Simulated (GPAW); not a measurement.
# Magnetic state of 1 ML Fe on Pt(111), fcc site, 3 substrate layers from several starts

Wanted: the moments of 1 ML Fe on Pt(111), fcc site, 3 substrate layers and the energy of each order that was tried.

Program: GPAW 26.7.0. Level of theory: PBE; plane waves with GPAW's PAW setups, scalar-relativistic. Results are calculated unless marked as measured.

Report form: the programs' logs are mostly left out.

## Step 1: Set-up

The cell holds 4 atoms: 3 Pt and 1 Fe. Cell: a = 2.773 Å, b = 2.773 Å, c = 20.636 Å, α = 90.0°, β = 90.0°, γ = 120.0°. pseudomorphic film on the substrate's lattice, hard-sphere layer spacings, unrelaxed, 14 A of vacuum. Vacuum lies along c.

## Step 2: Run 1 (ferro +)

Parallel moments need no larger cell; this start tests for a ferromagnetic state only.

Contents of order1.py:

```python
import json
import numpy as np
from ase import Atoms
from ase.parallel import paropen, parprint
from gpaw import GPAW

atoms = Atoms(['Pt', 'Pt', 'Pt', 'Fe'],
    cell=[[2.773131, 0.0, 0.0],
         [-1.386566, 2.401602, 0.0],
         [0.0, 0.0, 20.635847]],
    scaled_positions=[[0.0, 0.0, 0.339216],
         [0.666667, 0.333333, 0.44894],
         [0.333333, 0.666667, 0.558664],
         [0.0, 0.0, 0.660784]],
    pbc=True,
    magmoms=[0.0, 0.0, 0.0, 2.8])
atoms.calc = GPAW(mode={'name': 'pw', 'ecut': 500},
    xc='PBE',
    kpts={'size': (14, 14, 1), 'gamma': True},
    occupations={'name': 'fermi-dirac', 'width': 0.05},
    convergence={'density': 1e-05, 'energy': 1e-05},
    maxiter=250,
    symmetry={'tolerance': 1e-4},
    txt='order1.txt')
e = atoms.get_potential_energy(force_consistent=True)
res = {'free_energy': e, 'energy_sigma0': atoms.get_potential_energy(), 'fermi_energy': atoms.calc.get_fermi_level()}
res['moments'] = atoms.get_magnetic_moments().tolist()
res['total'] = atoms.get_magnetic_moment()
parprint('site moments (muB):', np.round(res['moments'], 3))
parprint(f"total moment: {res['total']:.3f} muB")
parprint(f'free energy: {e:.6f} eV')
atoms.calc.write('order1.gpw')
with paropen('results.json', 'w') as f:
    json.dump(res, f)
```

The run is started by

```bash
$ OMP_NUM_THREADS=1 mpirun -n 4 gpaw python order1.py > order1.log
```

It took 74 s on 4 MPI ranks of Arm Neoverse V2, shared host; peak memory 0.98 GiB; 4.9 min of CPU time.

Spin moment in the augmentation sphere by atom:

| atom | spin moment in the augmentation sphere (μB) |
| --- | --- |
| Pt1 | -0.13 |
| Pt2 | -0.13 |
| Pt3 | 0.20 |
| Fe4 | 2.96 |

Numbers from this step:

```yaml
magnetization: 2.966 μB
final_state: ferromagnetic
```

After 33 cycles the largest moment stands at 2.96 μB.

## Step 3: Start 2: antiferro q=(0,1/2,0) +-

Reversing part of the moments tests the sign of the couplings between them.

The cell is doubled to 8 atoms to hold this order. Its mesh is chosen so that both cells sample the same points.

Contents of order2.py:

```python
import json
import numpy as np
from ase import Atoms
from ase.parallel import paropen, parprint
from gpaw import GPAW

atoms = Atoms(['Pt', 'Pt', 'Pt', 'Pt', 'Pt', 'Pt', 'Fe', 'Fe'],
    cell=[[2.773131, 0.0, 0.0],
         [-2.773132, 4.803204, 0.0],
         [0.0, 0.0, 20.635847]],
    scaled_positions=[[0.0, 0.0, 0.339216],
         [0.0, 0.5, 0.339216],
         [0.666667, 0.1666665, 0.44894],
         [0.666667, 0.6666665, 0.44894],
         [0.333333, 0.3333335, 0.558664],
         [0.333333, 0.8333335, 0.558664],
         [0.0, 0.0, 0.660784],
         [0.0, 0.5, 0.660784]],
    pbc=True,
    magmoms=[0.0, 0.0, 0.0, 0.0, 0.0, 0.0, 2.8, -2.8])
atoms.calc = GPAW(mode={'name': 'pw', 'ecut': 500},
    xc='PBE',
    kpts={'size': (14, 7, 1), 'gamma': True},
    occupations={'name': 'fermi-dirac', 'width': 0.05},
    convergence={'density': 1e-05, 'energy': 1e-05},
    maxiter=250,
    symmetry={'tolerance': 1e-4},
    txt='order2.txt')
e = atoms.get_potential_energy(force_consistent=True)
res = {'free_energy': e, 'energy_sigma0': atoms.get_potential_energy(), 'fermi_energy': atoms.calc.get_fermi_level()}
res['moments'] = atoms.get_magnetic_moments().tolist()
res['total'] = atoms.get_magnetic_moment()
parprint('site moments (muB):', np.round(res['moments'], 3))
parprint(f"total moment: {res['total']:.3f} muB")
parprint(f'free energy: {e:.6f} eV')
atoms.calc.write('order2.gpw')
with paropen('results.json', 'w') as f:
    json.dump(res, f)
```

The run is started by

```bash
$ OMP_NUM_THREADS=1 mpirun -n 4 gpaw python order2.py > order2.log
```

The job ended after 9.9 min (4 MPI ranks; peak memory 2.1 GiB; 40 min of CPU time).

Spin moment in the augmentation sphere by atom:

| atom | spin moment in the augmentation sphere (μB) |
| --- | --- |
| Pt1 | 0.01 |
| Pt2 | -0.01 |
| Pt3 | 0.07 |
| Pt4 | -0.07 |
| Pt5 | -0.05 |
| Pt6 | 0.05 |
| Fe7 | 2.89 |
| Fe8 | -2.89 |

Numbers from this step:

| Property | Result |
| --- | --- |
| magnetization | 0 μB |
| final state | antiferromagnetic |

It lies 119 meV a seeded atom over the first start, and its largest moment is 2.89 μB against 2.96 μB.

## Step 4: Run 3 (no spin polarisation)

This run holds no moments, which gives a state to set the others against.

Contents of nospin.py:

```python
import json
import numpy as np
from ase import Atoms
from ase.parallel import paropen, parprint
from gpaw import GPAW

atoms = Atoms(['Pt', 'Pt', 'Pt', 'Fe'],
    cell=[[2.773131, 0.0, 0.0],
         [-1.386566, 2.401602, 0.0],
         [0.0, 0.0, 20.635847]],
    scaled_positions=[[0.0, 0.0, 0.339216],
         [0.666667, 0.333333, 0.44894],
         [0.333333, 0.666667, 0.558664],
         [0.0, 0.0, 0.660784]],
    pbc=True)
atoms.calc = GPAW(mode={'name': 'pw', 'ecut': 500},
    xc='PBE',
    kpts={'size': (14, 14, 1), 'gamma': True},
    occupations={'name': 'fermi-dirac', 'width': 0.05},
    convergence={'density': 1e-05, 'energy': 1e-05},
    maxiter=250,
    symmetry={'tolerance': 1e-4},
    txt='nospin.txt')
e = atoms.get_potential_energy(force_consistent=True)
res = {'free_energy': e, 'energy_sigma0': atoms.get_potential_energy(), 'fermi_energy': atoms.calc.get_fermi_level()}
parprint(f'free energy: {e:.6f} eV')
atoms.calc.write('nospin.gpw')
with paropen('results.json', 'w') as f:
    json.dump(res, f)
```

The run is started by

```bash
$ OMP_NUM_THREADS=1 mpirun -n 4 gpaw python nospin.py > nospin.log
```

It took 30 s on 4 MPI ranks; peak memory 0.85 GiB.

Numbers from this step:

| Quantity | Value |
| --- | --- |
| final state | non-magnetic (no spin polarisation) |

It lies 919 meV a seeded atom over the first start.

## Step 5: Ranking

These are free energies at a smearing of 0.05 eV, so its entropy term is in the differences. They are divided by the number of seeded atoms, so that cells of unlike size compare. Wavevectors q in the names are fractions of the reciprocal vectors of the first run's cell.

Orders:

| start | final state | typed order kept | energy over the lowest (meV a seeded atom) | largest site moment (μB) | net moment (μB a primitive cell) | mesh matched | CPU time (s) |
| --- | --- | --- | --- | --- | --- | --- | --- |
| ferro + | ferromagnetic | yes | 0 | 2.963 | 2.966 | yes | 295.8 |
| antiferro q=(0,1/2,0) +- | antiferromagnetic | yes | 118.6 | 2.889 | 0 | yes | 2372 |
| no spin polarisation | non-magnetic | - | 918.7 | 0 | 0 | yes | 119.3 |

## Step 6: Outcome

```json
{
 "lowest state found": "ferromagnetic (typed ferro +)",
 "largest site moment": "2.96 μB",
 "next state": "antiferromagnetic, 119 meV a seeded atom higher",
 "energy gained by spin polarisation": "919 meV a seeded atom"
}
```

The lowest state found is ferromagnetic, reached from the start ferro +, with moments up to 2.96 μB. The next state costs 119 meV a seeded atom. This is the lowest of 3 finished starts, no proof of the ground state.

[Logs and program files are shortened in this print: banners, set-up blocks, solver, clock and traceback lines can be left out without a mark of their own.]

[Logs are printed without paths, hosts, clocks, repeated set-up lines and the standing remarks that a program may print on its own settings, such as how far it seeks lower states.]

[Hosts, paths, dates, database ids (printed as entryN), source tags and the programs' standing remarks are cut or masked in the printed files.]

[Where a cell is said to come from a database of computed structures, the database is the Materials Project.]
